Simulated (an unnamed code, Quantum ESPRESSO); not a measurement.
# Al(100), 5 layers: capacitance across a vacuum gap, part 2 of 5

Wanted: the capacitance of Al(100), 5 layers by the effective screening medium.

Quantum ESPRESSO 7.5; plane-wave DFT, LDA, GBRV ultrasoft pseudopotentials; geometry by the unnamed code with PAW datasets.

So far. Step 2 (Geometry from the unnamed code):  Held were the atoms numbered 1, 2 and 3; the forces quoted are those on the free ones.

## (3) Self-consistent run: charge -0.0246 e

ESM with bc3 puts vacuum below and a metal electrode at the cell's upper end, z = c/2, which holds the counter charge and sets the zero of potential. tot_charge counts missing electrons, so a negative value adds electrons. The energies and forces that the log prints for charged cells are not used here.

Level of this step: plane-wave DFT, LDA, GBRV ultrasoft pseudopotentials (Quantum ESPRESSO 7.5).

q0.in reads:

```
&control
  prefix = 'q0'
  outdir = './out'
  pseudo_dir = './pseudo'
  calculation = 'scf'
  tprnfor = .true.
/
&system
  ibrav = 0
  nat = 5
  ntyp = 1
  ecutwfc = 40
  ecutrho = 200
  occupations = 'smearing'
  smearing = 'mv'
  degauss = 0.02
  assume_isolated = 'esm'
  esm_bc = 'bc3'
  tot_charge = -0.0246
/
&electrons
  conv_thr = 1e-08
  mixing_beta = 0.4
  electron_maxstep = 120
  mixing_mode = 'local-TF'
/
ATOMIC_SPECIES
  Al  26.9815  al_lda_v1.uspp.F.UPF
CELL_PARAMETERS angstrom
  2.86378246380000 0.00000000000000 0.00000000000000
  0.00000000000000 2.86378246380000 0.00000000000000
  0.00000000000000 0.00000000000000 23.10000000000000
ATOMIC_POSITIONS crystal
  Al  0.000000000000 0.000000000000 -0.153655698135
  Al  0.500000000000 0.500000000000 -0.065993360535
  Al  0.000000000000 0.000000000000 0.021668977165
  Al  0.500000000000 0.500000000000 0.109111767675
  Al  0.000000000000 0.000000000000 0.196945741425
K_POINTS automatic
  8 8 1 0 0 0
```

The run is started by

```console
> OMP_NUM_THREADS=1 mpirun -n 2 pw.x -nk 2 -in q0.in > q0.out
```

Log:

```text
Program PWSCF v.7.5 starts
[citation notice left out]

     Parallel version (MPI & OpenMP), running on       2 processor cores
     Number of MPI processes:                 2
     Threads/MPI process:                     1

     MPI processes distributed on     1 nodes
[...]
Current dimensions of program PWSCF are:
     Max number of different atomic species (ntypx) = 10
     Max number of k-points (npk) =  40000
     Max angular momentum in pseudopotentials (lmaxx) =  4
     Message from routine setup:
     using ibrav=0 with symmetry is DISCOURAGED, use correct ibrav instead

     K-points division:     npool     =       2
     Subspace diagonalization in iterative solution of the eigenvalue problem:
     a serial algorithm will be used

     G-vector sticks info
     --------------------
     sticks:   dense  smooth     PW     G-vecs:    dense   smooth      PW
     Sum         473     373    121                61037    43707    7875

     Using Slab Decomposition

     bravais-lattice index     =            0
     lattice parameter (alat)  =       5.4118  a.u.
     unit-cell volume          =    1278.4644 (a.u.)^3
     number of atoms/cell      =            5
     number of atomic types    =            1
     number of electrons       =        15.02
     number of Kohn-Sham states=           12
     kinetic-energy cutoff     =      40.0000  Ry
     charge density cutoff     =     200.0000  Ry
     scf convergence threshold =      1.0E-08
     mixing beta               =       0.4000
     number of iterations used =            8  local-TF  mixing
     Exchange-correlation= SLA  PZ   NOGX NOGC
                           (   1   1   0   0   0   0   0)

     Effective Screening Medium Method
     =================================
     Boundary Conditions: Vacuum-Slab-Metal
     total charge in unit cell        =  -0.0246
     grid points for fit at edges     =        4

     celldm(1)=   5.411765  celldm(2)=   0.000000  celldm(3)=   0.000000
     celldm(4)=   0.000000  celldm(5)=   0.000000  celldm(6)=   0.000000

     crystal axes: (cart. coord. in units of alat)
               a(1) = (   1.000000   0.000000   0.000000 )
               a(2) = (   0.000000   1.000000   0.000000 )
               a(3) = (   0.000000   0.000000   8.066255 )

     reciprocal axes: (cart. coord. in units 2 pi/alat)
               b(1) = (  1.000000  0.000000  0.000000 )
               b(2) = (  0.000000  1.000000  0.000000 )
               b(3) = (  0.000000  0.000000  0.123973 )

     PseudoPot. # 1 for Al read from file:
     ./pseudo/al_lda_v1.uspp.F.UPF
     Pseudo is Ultrasoft + core correction, Zval =  3.0
     Generated by new atomic code, or converted to UPF format
     Using radial grid of  893 points,  3 beta functions with:
                l(1) =   0
                l(2) =   1
                l(3) =   2
     Q(r) pseudized with  8 coefficients,  rinner =    0.900   0.900   0.900
                                                       0.900   0.900

     atomic species   valence    mass     pseudopotential
     Al                3.00    26.98150     Al( 1.00)

      8 Sym. Ops. (no inversion) found

   Cartesian axes

     site n.     atom                  positions (alat units)
         1        Al     tau(   1) = (   0.0000000   0.0000000  -1.2394261  )
         2        Al     tau(   2) = (   0.5000000   0.5000000  -0.5323193  )
         3        Al     tau(   3) = (   0.0000000   0.0000000   0.1747875  )
         4        Al     tau(   4) = (   0.5000000   0.5000000   0.8801234  )
         5        Al     tau(   5) = (   0.0000000   0.0000000   1.5886146  )

     number of k points=    15  Marzari-Vanderbilt smearing, width (Ry)=  0.0200
                       cart. coord. in units 2pi/alat
        k(    1) = (   0.0000000   0.0000000   0.0000000), wk =   0.0312500
        k(    2) = (   0.0000000   0.1250000   0.0000000), wk =   0.1250000
        k(    3) = (   0.0000000   0.2500000   0.0000000), wk =   0.1250000
        k(    4) = (   0.0000000   0.3750000   0.0000000), wk =   0.1250000
        k(    5) = (   0.0000000  -0.5000000   0.0000000), wk =   0.0625000
        k(    6) = (   0.1250000   0.1250000   0.0000000), wk =   0.1250000
        k(    7) = (   0.1250000   0.2500000   0.0000000), wk =   0.2500000
        k(    8) = (   0.1250000   0.3750000   0.0000000), wk =   0.2500000
        k(    9) = (   0.1250000  -0.5000000   0.0000000), wk =   0.1250000
        k(   10) = (   0.2500000   0.2500000   0.0000000), wk =   0.1250000
[...]
k(   15) = (  -0.5000000  -0.5000000   0.0000000), wk =   0.0312500

     Dense  grid:    61037 G-vectors     FFT dimensions: (  25,  25, 200)

     Smooth grid:    43707 G-vectors     FFT dimensions: (  24,  24, 180)

     Initial potential from superposition of free atoms

     starting charge      14.9890, renormalised to      15.0246

     negative rho (up, down):  1.527E-04 0.000E+00
     Starting wfcs are   20 randomized atomic wfcs

     Self-consistent Calculation

     iteration #  1     ecut=    40.00 Ry     beta= 0.40
     Davidson diagonalization with overlap
     ethr =  1.00E-02,  avg # of iterations =  5.2

     negative rho (up, down):  4.075E-04 0.000E+00

     total energy              =     -32.99051615 Ry
     estimated scf accuracy    <       1.80528469 Ry

     iteration #  2     ecut=    40.00 Ry     beta= 0.40
[...]
negative rho (up, down):  1.502E-03 0.000E+00

[...]
total energy              =     -32.98927687 Ry
     estimated scf accuracy    <       0.61509612 Ry

     iteration #  3     ecut=    40.00 Ry     beta= 0.40
[...]
negative rho (up, down):  3.873E-04 0.000E+00

[...]
total energy              =     -33.02956887 Ry
     estimated scf accuracy    <       0.01595167 Ry

     iteration #  4     ecut=    40.00 Ry     beta= 0.40
[...]
c_bands:  2 eigenvalues not converged
[...]
negative rho (up, down):  2.815E-04 0.000E+00

[...]
total energy              =     -33.14352568 Ry
     estimated scf accuracy    <       0.03824852 Ry

     iteration #  5     ecut=    40.00 Ry     beta= 0.40
[...]
c_bands:  1 eigenvalues not converged
[...]
negative rho (up, down):  2.042E-05 0.000E+00

[...]
total energy              =     -33.14107021 Ry
     estimated scf accuracy    <       0.03197887 Ry

     iteration #  6     ecut=    40.00 Ry     beta= 0.40
[...]
negative rho (up, down):  8.257E-04 0.000E+00

[...]
total energy              =     -33.14691330 Ry
     estimated scf accuracy    <       0.02635082 Ry

     iteration #  7     ecut=    40.00 Ry     beta= 0.40
[...]
negative rho (up, down):  9.960E-04 0.000E+00

[...]
total energy              =     -33.14597560 Ry
     estimated scf accuracy    <       0.04706078 Ry

     iteration #  8     ecut=    40.00 Ry     beta= 0.40
[...]
negative rho (up, down):  3.512E-04 0.000E+00

[...]
total energy              =     -33.14147523 Ry
     estimated scf accuracy    <       0.04578459 Ry

     iteration #  9     ecut=    40.00 Ry     beta= 0.40
[...]
negative rho (up, down):  1.750E-04 0.000E+00

[...]
total energy              =     -33.14132679 Ry
     estimated scf accuracy    <       0.02560590 Ry

     iteration # 10     ecut=    40.00 Ry     beta= 0.40
[...]
negative rho (up, down):  2.300E-04 0.000E+00

[...]
total energy              =     -33.13426730 Ry
     estimated scf accuracy    <       0.02364812 Ry

     iteration # 11     ecut=    40.00 Ry     beta= 0.40
[...]
c_bands:  1 eigenvalues not converged
[...]
negative rho (up, down):  1.663E-04 0.000E+00

[...]
total energy              =     -33.13577198 Ry
     estimated scf accuracy    <       0.00429599 Ry

     iteration # 12     ecut=    40.00 Ry     beta= 0.40
[...]
c_bands:  2 eigenvalues not converged
     c_bands:  1 eigenvalues not converged
     c_bands:  1 eigenvalues not converged
     c_bands:  1 eigenvalues not converged
[...]
negative rho (up, down):  9.096E-04 0.000E+00

[...]
total energy              =     -33.13660456 Ry
     estimated scf accuracy    <       0.00289803 Ry

     iteration # 13     ecut=    40.00 Ry     beta= 0.40
[...]
c_bands:  2 eigenvalues not converged
     c_bands:  1 eigenvalues not converged
     c_bands:  2 eigenvalues not converged
[...]
negative rho (up, down):  3.653E-04 0.000E+00

[...]
total energy              =     -33.13884344 Ry
     estimated scf accuracy    <       0.00476473 Ry

     iteration # 14     ecut=    40.00 Ry     beta= 0.40
[...]
c_bands:  1 eigenvalues not converged
     c_bands:  1 eigenvalues not converged
     c_bands:  2 eigenvalues not converged
[...]
negative rho (up, down):  2.963E-04 0.000E+00

[...]
total energy              =     -33.13967026 Ry
     estimated scf accuracy    <       0.00305543 Ry

[...]
iteration # 32     ecut=    40.00 Ry     beta= 0.40
[...]
negative rho (up, down):  2.035E-04 0.000E+00

[...]
total energy              =     -33.13970167 Ry
     estimated scf accuracy    <       0.00000030 Ry

     iteration # 33     ecut=    40.00 Ry     beta= 0.40
[...]
negative rho (up, down):  2.050E-04 0.000E+00

[...]
total energy              =     -33.13970973 Ry
     estimated scf accuracy    <       0.00000030 Ry

     iteration # 34     ecut=    40.00 Ry     beta= 0.40
[...]
negative rho (up, down):  1.802E-04 0.000E+00

[...]
total energy              =     -33.13970931 Ry
     estimated scf accuracy    <       0.00000031 Ry

     iteration # 35     ecut=    40.00 Ry     beta= 0.40
[...]
negative rho (up, down):  1.842E-04 0.000E+00

[...]
total energy              =     -33.13971246 Ry
     estimated scf accuracy    <       0.00000015 Ry

     iteration # 36     ecut=    40.00 Ry     beta= 0.40
[...]
negative rho (up, down):  1.901E-04 0.000E+00

[...]
total energy              =     -33.13971580 Ry
     estimated scf accuracy    <       0.00000008 Ry

     iteration # 37     ecut=    40.00 Ry     beta= 0.40
[...]
negative rho (up, down):  1.864E-04 0.000E+00

[...]
total energy              =     -33.13971510 Ry
     estimated scf accuracy    <       0.00000006 Ry

     iteration # 38     ecut=    40.00 Ry     beta= 0.40
[...]
negative rho (up, down):  1.860E-04 0.000E+00

[...]
total energy              =     -33.13971501 Ry
     estimated scf accuracy    <       0.00000002 Ry

     iteration # 39     ecut=    40.00 Ry     beta= 0.40
[...]
negative rho (up, down):  1.876E-04 0.000E+00

[...]
End of self-consistent calculation

          k = 0.0000 0.0000 0.0000 (  5519 PWs)   bands (ev):

   -12.3313 -11.4183  -9.9207  -7.9674  -5.5208  -3.6691  -0.6475   0.9645
     1.6636   2.9426   3.2938   4.1934

          k = 0.0000 0.1250 0.0000 (  5491 PWs)   bands (ev):

   -12.0504 -11.1388  -9.6433  -7.6927  -5.2485  -3.4066  -0.3945   0.8038
     1.2402   1.6117   1.9674   3.0193

          k = 0.0000 0.2500 0.0000 (  5491 PWs)   bands (ev):

   -11.2105 -10.3031  -8.8143  -6.8723  -4.4386  -2.6303  -2.5403  -1.6686
    -0.2739   0.4661   1.6050   2.0964

          k = 0.0000 0.3750 0.0000 (  5449 PWs)   bands (ev):

    -9.8203  -8.9202  -7.4436  -5.5178  -5.4546  -4.5775  -3.2812  -2.9438
    -1.5277  -1.0060   1.0746   1.9412

          k = 0.0000-0.5000 0.0000 (  5458 PWs)   bands (ev):

    -7.9114  -7.8789  -7.0728  -6.9336  -5.5737  -5.5128  -3.8101  -3.4624
    -1.5646  -0.8190   0.1727   1.0311

          k = 0.1250 0.1250 0.0000 (  5487 PWs)   bands (ev):

   -11.7700 -10.8597  -9.3665  -7.4186  -4.9768  -3.1443  -0.1339   0.5175
     1.3529   1.5119   1.9148   2.1877

[...]
the Fermi energy is    -1.4874 ev

!    total energy              =     -33.13971531 Ry
     estimated scf accuracy    <          6.2E-09 Ry
     smearing contrib. (-TS)   =      -0.00226307 Ry
     internal energy E=F+TS    =     -33.13745223 Ry

     The total energy is F=E-TS. E is the sum of the following terms:
     one-electron contribution =   -3404.53073717 Ry
     hartree contribution      =    1704.66728731 Ry
     xc contribution           =     -20.90734550 Ry
     ewald contribution        =    1687.63334313 Ry

     convergence has been achieved in  39 iterations

     negative rho (up, down):  1.876E-04 0.000E+00

     Forces acting on atoms (cartesian axes, Ry/au):

     atom    1 type  1   force =     0.00000000    0.00000000    0.00612803
     atom    2 type  1   force =     0.00000000    0.00000000    0.00058320
     atom    3 type  1   force =     0.00000000    0.00000000   -0.00028825
     atom    4 type  1   force =     0.00000000    0.00000000    0.00046869
     atom    5 type  1   force =     0.00000000    0.00000000   -0.00663931

     Total force =     0.009071     Total SCF correction =     0.000130

[...]
=------------------------------------------------------------------------------=
   JOB DONE.
=------------------------------------------------------------------------------=
[...]
```

Hardware: 2 MPI ranks of Intel Xeon 6975P-C (Granite Rapids), shared host.

Read from the output:

| Quantity | Value |
| --- | --- |
| Fermi energy | -1.487 eV |
| vacuum line at the lower end of the cell, over the Fermi level | 4.358 eV |
| slope of the potential above | -0.5458 eV/Å |
| vacuum line at the upper end of the cell, over the Fermi level | 1.486 eV |

The potential energy, planar mean oscillates, so the rows of the table below give means over windows of 2.08 Å about each position, cut where the curve ends. Its maxima inside the range that stand out by 2 % of the span (Å: eV): -2.5: -1.85, -0.5: -1.90, 1.5: -1.90, 3.6: -1.86, 6.8: 3.83. Its minima: -3.6: -11.9, -1.5: -12.1, 0.5: -12.0, 2.5: -12.1, 4.5: -11.9.

Electrostatic potential energy of an electron; zero at the Fermi level. Table of potential energy, planar mean by z; means over each step:

```
 z (Å)  potential energy, planar mean (eV)
-10.51                                4.36
 -8.43                                4.36
 -6.35                                4.24
 -4.27                               -3.67
 -2.19                               -6.79
 -0.11                               -6.74
  1.97                               -6.79
  4.05                               -6.63
  6.13                                2.04
  8.21                                3.28
 10.29                                2.17
```

The run needed 39 iterations to bring the estimated error under 1e-08 Ry.

Inside the slab this potential holds the local part of the pseudopotentials, which can be repulsive at the nuclei; only its value in the vacuum has a meaning of its own.

Gauss's law asks for a slope of 180.95 q/A = -0.543 eV/Å in the gap; the run gives -0.546.

## (4) SCF with pw.x: charge -0.0123 e

The charge is stepped; where the run before has converged, its density is the start.

q1.in, as its differences from the input of step 3:

```diff
@@ -1,3 +1,3 @@
 &control
-  prefix = 'q0'
+  prefix = 'q1'
   outdir = './out'
@@ -18,3 +18,3 @@
   esm_bc = 'bc3'
-  tot_charge = -0.0246
+  tot_charge = -0.0123
 /
@@ -25,2 +25,3 @@
   mixing_mode = 'local-TF'
+  startingpot = 'file'
 /
```

The run is started by

```console
> cp -r out/q0.save out/q1.save
> OMP_NUM_THREADS=1 mpirun -n 2 pw.x -nk 2 -in q1.in > q1.out
```

Log:

```text
[banner, memory and clock lines left out]
Program PWSCF v.7.5 starts
[...]
Message from routine setup:
[...]
number of electrons       =        15.01
     number of Kohn-Sham states=           12
     kinetic-energy cutoff     =      40.0000  Ry
     charge density cutoff     =     200.0000  Ry
[...]
number of k points=    15  Marzari-Vanderbilt smearing, width (Ry)=  0.0200
[...]
Dense  grid:    61037 G-vectors     FFT dimensions: (  25,  25, 200)
[...]
The initial density is read from file :
[...]
negative rho (up, down):  1.875E-04 0.000E+00
     Starting wfcs are   20 randomized atomic wfcs
[...]
negative rho (up, down):  2.400E-04 0.000E+00
[...]
estimated scf accuracy    <       0.54420618 Ry
[...]
negative rho (up, down):  3.948E-04 0.000E+00
[...]
estimated scf accuracy    <       0.14497505 Ry
[...]
negative rho (up, down):  1.173E-04 0.000E+00
[...]
estimated scf accuracy    <       0.00454473 Ry
[...]
negative rho (up, down):  5.815E-05 0.000E+00
[...]
estimated scf accuracy    <       0.00077112 Ry
[...]
negative rho (up, down):  5.995E-05 0.000E+00
[...]
estimated scf accuracy    <       0.00133959 Ry
[...]
negative rho (up, down):  1.459E-05 0.000E+00
[...]
estimated scf accuracy    <       0.00065282 Ry
[...]
negative rho (up, down):  8.798E-06 0.000E+00
[...]
estimated scf accuracy    <       0.00328144 Ry
[...]
negative rho (up, down):  5.348E-06 0.000E+00
[...]
estimated scf accuracy    <       0.00134411 Ry
[...]
negative rho (up, down):  3.350E-05 0.000E+00
[...]
estimated scf accuracy    <       0.00047083 Ry
[...]
negative rho (up, down):  6.178E-05 0.000E+00
[...]
estimated scf accuracy    <       0.00009721 Ry
[...]
negative rho (up, down):  6.923E-05 0.000E+00
[...]
estimated scf accuracy    <       0.00010322 Ry
[...]
negative rho (up, down):  1.189E-04 0.000E+00
[...]
estimated scf accuracy    <       0.00009130 Ry
[...]
negative rho (up, down):  1.705E-04 0.000E+00
[...]
estimated scf accuracy    <       0.00004694 Ry
[...]
negative rho (up, down):  1.765E-04 0.000E+00
[...]
estimated scf accuracy    <       0.00000468 Ry
[...]
negative rho (up, down):  1.629E-04 0.000E+00
[...]
estimated scf accuracy    <       0.00000372 Ry
[...]
negative rho (up, down):  1.833E-04 0.000E+00
[...]
estimated scf accuracy    <       0.00000462 Ry
[...]
negative rho (up, down):  2.055E-04 0.000E+00
[...]
estimated scf accuracy    <       0.00000670 Ry
[...]
negative rho (up, down):  1.935E-04 0.000E+00
[...]
estimated scf accuracy    <       0.00000425 Ry
[...]
negative rho (up, down):  1.980E-04 0.000E+00
[...]
estimated scf accuracy    <       0.00000058 Ry
[...]
negative rho (up, down):  1.952E-04 0.000E+00
[...]
estimated scf accuracy    <       0.00000040 Ry
[...]
negative rho (up, down):  1.932E-04 0.000E+00
[...]
estimated scf accuracy    <       0.00000024 Ry
[...]
negative rho (up, down):  1.911E-04 0.000E+00
[...]
estimated scf accuracy    <       0.00000014 Ry
[...]
negative rho (up, down):  1.911E-04 0.000E+00
[...]
estimated scf accuracy    <       0.00000008 Ry
[...]
negative rho (up, down):  1.913E-04 0.000E+00
[...]
estimated scf accuracy    <       0.00000009 Ry
[...]
negative rho (up, down):  1.942E-04 0.000E+00
[...]
estimated scf accuracy    <       0.00000010 Ry
[...]
negative rho (up, down):  1.926E-04 0.000E+00
[...]
estimated scf accuracy    <       0.00000012 Ry
[...]
negative rho (up, down):  1.950E-04 0.000E+00
[...]
estimated scf accuracy    <       0.00000012 Ry
[...]
negative rho (up, down):  1.889E-04 0.000E+00
[...]
estimated scf accuracy    <       0.00000017 Ry
[...]
negative rho (up, down):  1.941E-04 0.000E+00
[...]
estimated scf accuracy    <       0.00000003 Ry
[...]
negative rho (up, down):  1.977E-04 0.000E+00
[...]
the Fermi energy is    -2.9106 ev
!    total energy              =     -33.13772398 Ry
     estimated scf accuracy    <          8.5E-09 Ry
     smearing contrib. (-TS)   =      -0.00225416 Ry
     internal energy E=F+TS    =     -33.13546982 Ry
[...]
one-electron contribution =   -3402.95677762 Ry
     hartree contribution      =    1703.09036931 Ry
     xc contribution           =     -20.90240464 Ry
     ewald contribution        =    1687.63334313 Ry
     convergence has been achieved in  30 iterations
     negative rho (up, down):  1.977E-04 0.000E+00
[...]
Total force =     0.009023     Total SCF correction =     0.000220
[...]
```

This step gave:

| Property | Result |
| --- | --- |
| Fermi energy | -2.911 eV |
| vacuum line at the lower end of the cell, over the Fermi level | 4.345 eV |
| slope of the potential above | -0.2729 eV/Å |
| vacuum line at the upper end of the cell, over the Fermi level | 2.910 eV |

The electrode's potential over the Fermi level goes from 1.486 to 2.910 eV, the far face's from 4.358 to 4.345 eV.

[end of part 2 of 5]

[Logs are printed without paths, hosts, clocks, repeated set-up lines and the standing remarks that a program may print on its own settings, such as how far it seeks lower states.]

[Hosts, paths, dates, database ids (printed as entryN), source tags and the programs' standing remarks are cut or masked in the printed files.]

[Maps of the electrostatic potential energy from the unnamed code leave out the sawtooth potential of an applied field or a dipole correction, so their vacuum need not be flat; planar profiles and work functions include it.]
